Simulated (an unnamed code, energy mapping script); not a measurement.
# Spin model of CoTe2 in the CdI2 structure from collinear orders, part 2 of 2

Aim: the exchange couplings of CoTe2 in the CdI2 structure from the energies of a few collinear orders, and the ordering temperature that they give.

PBE with U = 3.5 eV on Co d, ortho-atomic projectors; plane waves, U on orthogonalised atomic orbitals unless named otherwise, collinear spin, no spin–orbit coupling.

So far. Step 4 (Order 1: parallel, cell A of 6 atoms): The run ends ferromagnetic.

## 5. Order 2: compensated +−, cell A of 6 atoms

This order reverses 4 of the 6 neighbours at 3.98 Å and 0 of the 2 neighbours at 5.14 Å, counted for an average magnetic atom.

input.yaml reads:

```yaml
crystal:
  lattice:
    - [-3.982714152, -2.9834e-05, 0.0]
    - [0.0, 0.0, -5.139131776]
    - [5.1674e-05, -6.898263264, 0.0]
  atoms:
    - { symbol: Co, position: [0.5, 0.0, 0.5], spin: 3.0 }
    - { symbol: Co, position: [0.0, 0.0, 0.0], spin: -3.0 }
    - { symbol: Te, position: [0.500000001, 0.739329878, 0.166666666] }
    - { symbol: Te, position: [0.0, 0.739329878, 0.666666666] }
    - { symbol: Te, position: [0.0, 0.260670122, 0.333333334] }
    - { symbol: Te, position: [0.499999999, 0.260670122, 0.833333334] }
magnetization:
  spin_polarized: true
kpoints:
  mp_grid: { grid: [6, 5, 4] }
hamiltonian:
  xc: pbe
  hubbard:
    sites:
      - { species: Co, l: d, u_eff: 3.5 }
      - { site: 0, l: d, u_eff: 3.5, starting_ns: [{ spin: up, occupation_matrix: co1_major }, { spin: down, occupation_matrix: co1_minor }] }
      - { site: 1, l: d, u_eff: 3.5, starting_ns: [{ spin: up, occupation_matrix: co1_minor }, { spin: down, occupation_matrix: co1_major }] }
    projectors: ortho-atomic
    occupation_matrices:
      co1_major:
        matrix:
          - [0.991, 0.0, 0.0, 0.0, 0.0]
          - [0.0, 0.944, 0.0, 0.0, -0.033]
          - [0.0, 0.0, 0.944, -0.033, 0.0]
          - [0.0, 0.0, -0.033, 0.951, 0.0]
          - [0.0, -0.033, 0.0, 0.0, 0.951]
      co1_minor:
        matrix:
          - [0.044, 0.0, 0.0, 0.0, 0.0]
          - [0.0, 0.768, 0.0, 0.0, -0.226]
          - [0.0, 0.0, 0.768, -0.226, 0.0]
          - [0.0, 0.0, -0.226, 0.722, 0.0]
          - [0.0, -0.226, 0.0, 0.0, 0.722]
scf:
  occupations: { method: fermi_dirac, width: 0.05 }
output:
  eigenvalues: true
  write_density: true
  write_potential: true
  elf: true
  volumetric_format: npy
```

The run is started by

```bash
$ dft run input.yaml --threads 4 --pin off --max-ram 8192MiB --backend cpu --events-out ev --progress --plain --runs-dir out
```

Numbers of over 12 decimals in the logs are rounded to 6 here.

The log of the run:

```text
[...]
Crystal: 6 atoms, lattice volume = 141.192 Å³
Basis set: ecut = 420 eV, 2775 PW (Γ)
Bands: 63, of which v1, the nominal top of the filled ones, is band 49 counted from 1 (48 counted from 0)
Symmetry: 2 space group operations
k-points: 62 of 120
[...]
Starting moments: Σ|m| = 6 μB on 2 of 6 sites
[...]
the translation (0.5, 0, 0.5) carries every atom to within crystal.symmetry.tolerance of an atom of its element with the starting moment reversed, but both spin channels are solved: the dense FFT box has an odd point count along it
SCF iter   1: F=—  HF=-38170.928657 eV  |F-HF|=—  |Δ(HF+E_count)|=         —  Δρ=1.27e-1 (↑1.27e-1 ↓1.27e-1)  dr2=4.34e1  dr2_m=1.18e1  M=-0.000 μB ∫|m|=2.258 μB  β_m=0.30  ethr=3.10e-3  ⟨swp⟩=6.5  Hψ=29809  notcnv=0  defer=188
[...]
SCF iter  15: F=—  HF=-38168.423208 eV  |F-HF|=—  |Δ(HF+E_count)|=   4.89e-4  Δρ=9.27e-4 (↑9.27e-4 ↓9.20e-4)  dr2=2.15e-4  dr2_m=1.04e-3  M=-0.000 μB ∫|m|=3.935 μB  β_m=0.30  ethr=1.46e-7  ⟨swp⟩=2.0  Hψ=8318  notcnv=0  defer=596
[...]
spin-set hold released at iteration 15 (site moments' squared step at or under half its running peak, from the soft ceiling on): the magnetisation degrees of freedom join the quasi-Newton model from the next iteration; the mixer history was flushed
SCF iter  16: F=—  HF=-38168.423611 eV  |F-HF|=—  |Δ(HF+E_count)|=   4.03e-4  Δρ=8.07e-4 (↑8.03e-4 ↓8.07e-4)  dr2=7.03e-5  dr2_m=8.11e-4  M=-0.000 μB ∫|m|=3.930 μB  β_m=0.45  ethr=1.46e-7  ⟨swp⟩=2.0  Hψ=8984  notcnv=0  defer=596
[...]
SCF iter  59: F=—  HF=-38168.440441 eV  |F-HF|=—  |Δ(HF+E_count)|=   4.34e-3  Δρ=4.17e-4 (↑4.17e-4 ↓4.12e-4)  dr2=1.38e-4  dr2_m=9.87e-5  M=-0.001 μB ∫|m|=3.891 μB  ethr=4.39e-8  ⟨swp⟩=5.3  Hψ=36967  notcnv=0
[...]
iteration 59: the SCF's residuals had fallen too slowly under its mixing. It goes on by minimising its free energy, and can end on another state than longer mixing would; under `scf.algorithm: density_mixing` no SCF does so, but by `scf.convergence.dm_fallback`
SCF iter  60: F=—  HF=-38168.498594 eV  |F-HF|=—  |Δ(HF+E_count)|=   5.82e-2  Δρ=9.60e-4 (↑9.60e-4 ↓9.27e-4)  dr2=1.86e-3  dr2_m=6.51e-4  M=0.001 μB ∫|m|=3.896 μB  ethr=4.39e-8  ⟨swp⟩=7.0  Hψ=60125  notcnv=0
[...]
SCF iter  65: F=-38168.512120 eV  HF=-38168.512120 eV  |F-HF|=1.80e-9  |Δ(HF+E_count)|=  2.18e-11  Δρ=5.72e-7 (↑5.72e-7 ↓4.97e-7)  dr2=2.13e-9  dr2_m=3.05e-11  M=-0.000 μB ∫|m|=3.892 μB  ethr=2.17e-12  ⟨swp⟩=1.9  Hψ=24934  notcnv=0
SCF 1 converged in 65 iterations: F = -38168.512120 eV  dr2 = 2.13e-9
[...]
WARN: hamiltonian.hubbard: on 2 of 4 specified blocks the occupation matrix of this SCF's result fails the test of the specified filling. At site 0 ↓ (sites count from 0 in the list of atoms of the cell that this SCF solves) the least filled combination of the orbitals specified full has occupation 0.508, and the fullest combination of the orbitals specified empty has occupation 0.501; the filling counts as kept wher [...]
SCF converged after 65 iterations
Magnetization: -0.0000 μB (49.0000 up, 49.0000 down)
Absolute magnetization: 3.9016 μB (∫|ρ↑−ρ↓|, with the PAW one-centre terms)
[...]
Per-site moments (μB) at R_I (Å): [(1.677698, 1.097739), (-1.677703, 1.097739), (-0.023760, 1.097739), (0.023761, 1.097739), (0.023761, 1.097739), (-0.023760, 1.097739)]
Free energy (F): -38168.512120 eV
[...]
Internal energy: -38168.488909 eV  (E = F + TS)
E sigma→0 (E₀):  -38168.500515 eV
Entropy (-TS):   -0.023211 eV (-3.868 meV/atom)
Fermi energy:    11.799447 eV
[...]
--- Specified on-site occupations, and those of the state reported ---
  electrons in the specified blocks: 15.6100 specified, 15.6374 found
[...]
--- Band table (eV; the first three rows and the last of 124) ---
  k-point 0 ↑: bands = [... 45 lower, 9.8286, 11.5672, 11.8975, 11.9664, 12.2848, 12.8517, 13.6849, 13.7730, ... 10 higher]
  k-point 1 ↑: bands = [... 45 lower, 10.2479, 10.8580, 11.1154, 11.8537, 12.8608, 12.9442, 13.2275, 13.7331, ... 10 higher]
  k-point 2 ↑: bands = [... 45 lower, 10.1027, 10.4172, 10.8284, 11.8036, 12.8789, 13.0068, 13.3374, 13.6398, ... 10 higher]
  k-point 61 ↓: bands = [... 45 lower, 9.7730, 9.9025, 10.5493, 11.1316, 12.5447, 13.1172, 13.2850, 13.4541, ... 10 higher]
Occupation matrices written to <dir>
```

It took 4.9 min on 4 threads of Arm Neoverse V2, shared host; peak memory 3 GiB.

Spin moment in the sphere by atom:

```tsv
atom	spin moment in the sphere (μB)
Co1	1.68
Co2	-1.68
Te3	-0.02
Te4	0.02
Te5	0.02
Te6	-0.02
```

The run ends antiferromagnetic, 12.86 meV a magnetic atom above the parallel order of its cell, a difference that unlike orbital or electronic states can set, not exchange alone (energies taken at zero occupation width, not the printed F).

Spin density in the bc plane at fractional x = 0.000, with atoms of Co and Te within 0.2 Å of it.

Values in e/Å³, 18 rows by 14 columns, each cell a mean:
```
-2.4 -1.2 -0.3  0.0  0.0  0.0  0.0  0.0  0.0  0.0  0.0  0.0 -0.2 -1.4
-0.2 -0.2 -0.1  0.0  0.0  0.0  0.0  0.0  0.0  0.0  0.0  0.0 -0.1 -0.3
 0.0  0.0  0.0  0.0  0.0  0.0  0.0  0.0  0.0  0.0  0.0  0.0  0.0  0.0
 0.0  0.0  0.0  0.0  0.0  0.0  0.0  0.0  0.0  0.0  0.0  0.0  0.0  0.0
 0.0  0.0  0.0  0.0  0.0  0.0  0.0  0.0  0.0  0.0  0.0  0.0  0.0  0.0
 0.0  0.0  0.0  0.0  0.0  0.0  0.0  0.0  0.0  0.0  0.0  0.0  0.0  0.0
 0.0  0.0  0.0  0.0  0.0  0.0  0.0  0.0  0.0  0.0  0.0  0.0  0.0  0.0
 0.0  0.0  0.0  0.0  0.0  0.0  0.0  0.0  0.0  0.0  0.0  0.0  0.0  0.0
 0.0  0.0  0.0  0.0  0.0  0.0  0.0  0.0  0.0  0.0  0.0  0.0  0.0  0.0
 0.0  0.0  0.0  0.0  0.0  0.0  0.0  0.0  0.0  0.0  0.0  0.0  0.0  0.0
 0.0  0.0  0.0  0.0  0.0  0.0  0.0  0.0  0.0  0.0  0.0  0.0  0.0  0.0
 0.0  0.0  0.0  0.0  0.0  0.0  0.0  0.0  0.0  0.0  0.0  0.0  0.0  0.0
 0.0  0.0  0.0  0.0  0.0  0.0  0.0  0.0  0.0  0.0  0.0  0.0  0.0  0.0
 0.0  0.0  0.0  0.0  0.0  0.0  0.0  0.0  0.0  0.0  0.0  0.0  0.0  0.0
 0.0  0.0  0.0  0.0  0.0  0.0  0.0  0.0  0.0  0.0  0.0  0.0  0.0  0.0
-0.1 -0.1  0.0  0.0  0.0  0.0  0.0  0.0  0.0  0.0  0.0  0.0 -0.1 -0.1
-0.9 -0.4 -0.1  0.0  0.0  0.0  0.0  0.0  0.0  0.0  0.0 -0.1 -0.4 -0.7
-4.7 -1.1 -0.2  0.0  0.0  0.0  0.0  0.0  0.0  0.0  0.0 -0.1 -0.6 -3.0
```
Columns run along b (5.1 Å), rows up along c (6.9 Å). Atoms in or near the plane, at fractional coordinates: Co at (0.00, 0.00), Te at (0.74, 0.67), Te at (0.26, 0.33).

ELF in the bc plane at fractional x = 0.000, with atoms of Co and Te within 0.2 Å of it. It is the smooth field of the valence electrons, not physical close to the nuclei.

Values, 18 rows by 14 columns, each cell a mean:
```
0.87 0.49 0.13 0.11 0.13 0.08 0.03 0.02 0.05 0.13 0.18 0.17 0.30 0.72
0.35 0.20 0.10 0.14 0.14 0.08 0.05 0.07 0.18 0.32 0.38 0.28 0.15 0.21
0.19 0.16 0.15 0.16 0.13 0.08 0.09 0.23 0.47 0.58 0.62 0.60 0.44 0.23
0.29 0.17 0.13 0.11 0.09 0.09 0.18 0.48 0.56 0.52 0.48 0.52 0.58 0.51
0.33 0.13 0.07 0.06 0.05 0.10 0.33 0.58 0.50 0.28 0.14 0.22 0.43 0.50
0.33 0.11 0.04 0.03 0.04 0.11 0.42 0.59 0.43 0.10 0.02 0.05 0.31 0.44
0.33 0.12 0.06 0.05 0.06 0.12 0.39 0.60 0.47 0.17 0.04 0.10 0.34 0.44
0.30 0.19 0.21 0.25 0.25 0.21 0.29 0.55 0.56 0.44 0.32 0.36 0.45 0.47
0.28 0.36 0.46 0.50 0.52 0.48 0.36 0.38 0.53 0.55 0.52 0.50 0.49 0.39
0.36 0.48 0.47 0.45 0.48 0.55 0.56 0.36 0.30 0.37 0.42 0.38 0.30 0.25
0.42 0.45 0.32 0.16 0.19 0.41 0.57 0.51 0.21 0.12 0.12 0.11 0.11 0.20
0.41 0.41 0.17 0.02 0.02 0.24 0.53 0.58 0.25 0.07 0.03 0.03 0.06 0.19
0.43 0.44 0.23 0.05 0.07 0.31 0.54 0.56 0.23 0.06 0.04 0.04 0.07 0.19
0.45 0.54 0.47 0.34 0.36 0.49 0.57 0.43 0.15 0.07 0.07 0.09 0.12 0.21
0.29 0.49 0.61 0.59 0.57 0.57 0.49 0.22 0.09 0.09 0.13 0.15 0.16 0.20
0.19 0.16 0.34 0.52 0.53 0.42 0.22 0.08 0.07 0.11 0.16 0.14 0.13 0.21
0.59 0.30 0.17 0.22 0.23 0.14 0.06 0.03 0.05 0.11 0.14 0.09 0.15 0.50
0.96 0.65 0.22 0.14 0.13 0.07 0.03 0.02 0.04 0.10 0.13 0.12 0.33 0.87
```
Columns run along b (5.1 Å), rows up along c (6.9 Å). Atoms in or near the plane, at fractional coordinates: Co at (0.00, 0.00), Te at (0.74, 0.67), Te at (0.26, 0.33).

## 6. Parallel start in cell B (6 atoms)

A new cell needs its own zero of energy.

This run holds the same structure in another cell (b 5.139 → 3.983 Å, c 6.898 → 10.278 Å, γ 90.0 → 120.0°).

input.yaml reads:

```yaml
crystal:
  lattice:
    - [3.982714152, 2.9834e-05, 0.0]
    - [-1.991382913, 3.449116715, 0.0]
    - [0.0, 0.0, 10.278263552]
  atoms:
    - { symbol: Co, position: [0.0, 0.0, 0.0], spin: 3.0 }
    - { symbol: Co, position: [0.0, 0.0, 0.5], spin: 3.0 }
    - { symbol: Te, position: [0.333333333, 0.666666667, 0.130335061] }
    - { symbol: Te, position: [0.333333333, 0.666666667, 0.630335061] }
    - { symbol: Te, position: [0.666666667, 0.333333333, 0.369664939] }
    - { symbol: Te, position: [0.666666667, 0.333333333, 0.869664939] }
magnetization:
  spin_polarized: true
kpoints:
  mp_grid: { grid: [7, 7, 3] }
hamiltonian:
  xc: pbe
  hubbard:
    sites:
      - { species: Co, l: d, u_eff: 3.5 }
      - { site: 0, l: d, u_eff: 3.5, starting_ns: [{ spin: up, occupation_matrix: co1_major }, { spin: down, occupation_matrix: co1_minor }] }
      - { site: 1, l: d, u_eff: 3.5, starting_ns: [{ spin: up, occupation_matrix: co1_major }, { spin: down, occupation_matrix: co1_minor }] }
    projectors: ortho-atomic
    occupation_matrices:
      co1_major:
        matrix:
          - [0.991, 0.0, 0.0, 0.0, 0.0]
          - [0.0, 0.944, 0.0, 0.0, -0.033]
          - [0.0, 0.0, 0.944, -0.033, 0.0]
          - [0.0, 0.0, -0.033, 0.951, 0.0]
          - [0.0, -0.033, 0.0, 0.0, 0.951]
      co1_minor:
        matrix:
          - [0.044, 0.0, 0.0, 0.0, 0.0]
          - [0.0, 0.768, 0.0, 0.0, -0.226]
          - [0.0, 0.0, 0.768, -0.226, 0.0]
          - [0.0, 0.0, -0.226, 0.722, 0.0]
          - [0.0, -0.226, 0.0, 0.0, 0.722]
scf:
  occupations: { method: fermi_dirac, width: 0.05 }
output:
  eigenvalues: true
```

The log of the run:

```text
[...]
Crystal: 6 atoms, lattice volume = 141.192 Å³
Basis set: ecut = 420 eV, 2795 PW (Γ)
Bands: 63, of which v1, the nominal top of the filled ones, is band 49 counted from 1 (48 counted from 0)
Symmetry: 12 space group operations
k-points: 26 of 147
[...]
Starting moments: Σ|m| = 6 μB on 2 of 6 sites
[...]
k-point 1 ↑: bands = [... 45 lower, 11.3640, 11.6268, 11.6268, 12.0351, 12.4401, 12.4401, 12.8348, 12.8348, ... 10 higher]
  k-point 2 ↑: bands = [... 45 lower, 10.4229, 10.8505, 11.1279, 11.6633, 11.7729, 12.1798, 12.4622, 12.9621, ... 10 higher]
  k-point 25 ↓: bands = [... 45 lower, 10.5647, 10.6457, 10.6489, 12.4909, 12.9710, 13.0905, 13.1072, 13.5120, ... 10 higher]
Occupation matrices written to <dir>
[key lines of the parts left out:]
SCF converged after 16 iterations
Magnetization: 2.8519 μB (50.4259 up, 47.5741 down)
Free energy (F): -38168.535412 eV
Fermi energy:    11.722619 eV
```

The job ended after 8.4 s (4 threads; peak memory 0.76 GiB).

The run ends ferromagnetic. For each magnetic atom its energy differs from the parallel run of the first cell by 2.00 meV, an error that one common reference would have brought in.

## 7. Run 4 (compensated +−; cell B, 6 atoms)

This order reverses 0 of the 6 neighbours at 3.98 Å and 2 of the 2 neighbours at 5.14 Å, counted for an average magnetic atom.

Changes to input.yaml since step 6:

```diff
@@ -7,3 +7,3 @@
     - { symbol: Co, position: [0.0, 0.0, 0.0], spin: 3.0 }
-    - { symbol: Co, position: [0.0, 0.0, 0.5], spin: 3.0 }
+    - { symbol: Co, position: [0.0, 0.0, 0.5], spin: -3.0 }
     - { symbol: Te, position: [0.333333333, 0.666666667, 0.130335061] }
@@ -22,3 +22,3 @@
       - { site: 0, l: d, u_eff: 3.5, starting_ns: [{ spin: up, occupation_matrix: co1_major }, { spin: down, occupation_matrix: co1_minor }] }
-      - { site: 1, l: d, u_eff: 3.5, starting_ns: [{ spin: up, occupation_matrix: co1_major }, { spin: down, occupation_matrix: co1_minor }] }
+      - { site: 1, l: d, u_eff: 3.5, starting_ns: [{ spin: up, occupation_matrix: co1_minor }, { spin: down, occupation_matrix: co1_major }] }
     projectors: ortho-atomic
```

The log of the run:

```text
[...]
Crystal: 6 atoms, lattice volume = 141.192 Å³
Basis set: ecut = 420 eV, 2795 PW (Γ)
Bands: 63, of which v1, the nominal top of the filled ones, is band 49 counted from 1 (48 counted from 0)
Symmetry: 6 space group operations
k-points: 26 of 147
[...]
Starting moments: Σ|m| = 6 μB on 2 of 6 sites
[...]
k-point 1 ↑: bands = [... 45 lower, 11.6886, 11.6886, 11.8689, 12.6109, 12.6109, 13.2350, 13.5039, 13.6680, ... 10 higher]
  k-point 2 ↑: bands = [... 45 lower, 11.1007, 11.1202, 11.4431, 11.9338, 12.6677, 12.7484, 13.5652, 13.6080, ... 10 higher]
  k-point 25 ↓: bands = [... 45 lower, 9.7750, 9.8461, 10.4437, 10.5271, 11.9056, 12.4468, 13.0458, 13.3130, ... 10 higher]
Occupation matrices written to <dir>
[key lines of the parts left out:]
SCF converged after 17 iterations
Magnetization: 0.0000 μB (49.0000 up, 49.0000 down)
Free energy (F): -38168.380811 eV
Fermi energy:    11.849071 eV
```

Wall time 5.1 s (4 threads); peak memory 0.74 GiB; 20 s of CPU time.

The run ends antiferromagnetic, 77.27 meV a magnetic atom above the parallel order of its cell, a difference that unlike orbital or electronic states can set, not exchange alone (energies taken at zero occupation width, not the printed F).

## 8. The fit

Each energy difference is a sum of couplings weighted by the pairs that the order reverses. A few near shells are fitted to the differences by least squares. Energies are those extrapolated to zero occupation width, not the free energies F.

Energies from the parallel order of the same cell:

```tsv
order	atoms	energy (meV a magnetic atom)	moments (μB)	moments kept as typed	opposed neighbours at 3.98, 5.14 Å
parallel in cell A	6	0.00	1.74	yes	0, 0
compensated +− in cell A	6	12.86	1.68	yes	4, 0
parallel in cell B	6	0.00	1.74	yes	0, 0
compensated +− in cell B	6	77.27	1.66	yes	0, 2
```

Fitted to E = −Σ J e·e over ordered pairs of unit vectors (J > 0 favours parallel moments):

```tsv
pair	distance (Å)	neighbours	J (meV)
Co–Co	3.98	6	1.61
Co–Co	5.14	2	19.3
```

## 9. Summary of results

- couplings: not to be trusted

In words: Between the runs the occupations of the corrected shell change by more than 0.2 electrons in one orbital, or the parallel runs differ in their moments. Whether a run was caught in another orbital state or the shell answers to the reversal itself, the energy differences hold more than the exchange of fixed moments, so a Heisenberg reading is in doubt. The cell was built from a prototype and relaxed; a distortion that needs a larger cell, or another structure that the compound may prefer, is not captured.

[Logs and program files are shortened in this print: banners, set-up blocks, solver, clock and traceback lines can be left out without a mark of their own.]

[Logs are printed without paths, hosts, clocks, repeated set-up lines and the standing remarks that a program may print on its own settings, such as how far it seeks lower states.]

[Hosts, paths, dates, database ids (printed as entryN), source tags and the programs' standing remarks are cut or masked in the printed files.]

[Where a cell is said to come from a database of computed structures, the database is the Materials Project.]
